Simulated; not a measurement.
## YAs (model cell, started as wurtzite): vibrational entropy S against temperature, fitted and tested on a withheld row

System: YAs (model cell, started as wurtzite), 2 Y and 2 As in the cell, space group P6_3/mmc. Cell as run: a = 4.873, b = 4.873, c = 5.685 Å, angles 90.0, 90.0, 120.0°, 4 atoms. From the study “YAs (model cell, started as wurtzite): from the cell to its phonons”.

Method: DFT PBEsol, scalar-relativistic, plane waves, PAW; PAW set soft_1. Settings shared by all rows: cutoff 420 eV, 12×12×8 k-mesh, 2×2×2 q-mesh, Methfessel-Paxton occupations, smearing width 0.2 eV, PAW set soft 1. The program's warnings: phonon interpolation lacks quadrupole term. The starting cell was built on a prototype and not taken from a measurement, so the phase need not exist. These are harmonic frequencies at zero temperature: anharmonic shifts, linewidths and thermal expansion are left out.

Harmonic thermodynamic functions per atom, from the density of states. Interpolated from a 2×2×2 q mesh.

The table, with one value held back:

```
temperature (K)  vibrational entropy S (J/mol-atom/K)
              0                                  0.00
             50                                  4.20
            100                                 12.81
            200                                 26.75
            300                                 36.16
            400                                 43.08
            500                                 48.52
            600                                     ?
            700                                 56.81
            800                                 60.11
            900                                 63.03
           1000                                 65.65
```

Q: Choose a law, fit it, and give the withheld vibrational entropy S (temperature = 600 K).

**Law.** At high temperature the harmonic entropy is S = 3R [ln(T/θ₀) + 1] + b/T², with kθ₀ the geometric mean of ħω, so S − 3R ln T is a straight line in 1/T² (3R = 24.943 J/(mol K), T in K). Only rows from 300 K up are used. In symbols, S − 3R ln T = c0 + c1 (10⁴/T²), with vibrational entropy S in J/mol-atom/K.

**Fit.** Least squares on 7 rows: the means are 0.0388556 for 10⁴/T² and -106.499 for S − 3R ln T; the sums about the means are Sxx = 0.00819644 and Sxy = 0.0441726. So c1 = Sxy/Sxx = 5.3892 and c0 = -106.499 − c1 × 0.0388556 = -106.708.

```
temperature (K)    10⁴/T²  S − 3R ln T  computed     fit  computed − fit
            300   0.11111    -106.1117     36.16  36.163          -0.003
            400    0.0625    -106.3675     43.08  43.076           0.004
            500      0.04    -106.4935     48.52  48.521          -0.001
            700  0.020408    -106.5962     56.81  56.808           0.002
            800  0.015625    -106.6269     60.11  60.113          -0.003
            900  0.012346    -106.6449     63.03  63.033          -0.003
           1000      0.01    -106.6529     65.65  65.649           0.001
```

The intercept is 3R (1 − ln θ₀), so θ₀ = exp(1 − c0/3R) = 196 K, or 136 cm⁻¹.

**Prediction.** At temperature = 600 K, 10⁴/T² = 0.027778, the fit gives S − 3R ln T = -106.5583, so the law predicts 53.003 J/mol-atom/K. The computed value is 53.00 J/mol-atom/K, within one unit of its last digit of the prediction. The row lies between fitted rows, so this is an interpolation.

The run (DFPT phonons, PBEsol, YAs, 4 atoms, k-mesh 12×12×8, cutoff 420 eV, q-mesh 2×2×2) took 10 min on 4 threads of Arm Neoverse V1, shared host.

[Logs are printed without paths, hosts, clocks, repeated set-up lines and the standing remarks that a program may print on its own settings, such as how far it seeks lower states.]

[Hosts, paths, dates, database ids (printed as entryN), source tags and the programs' standing remarks are cut or masked in the printed files.]
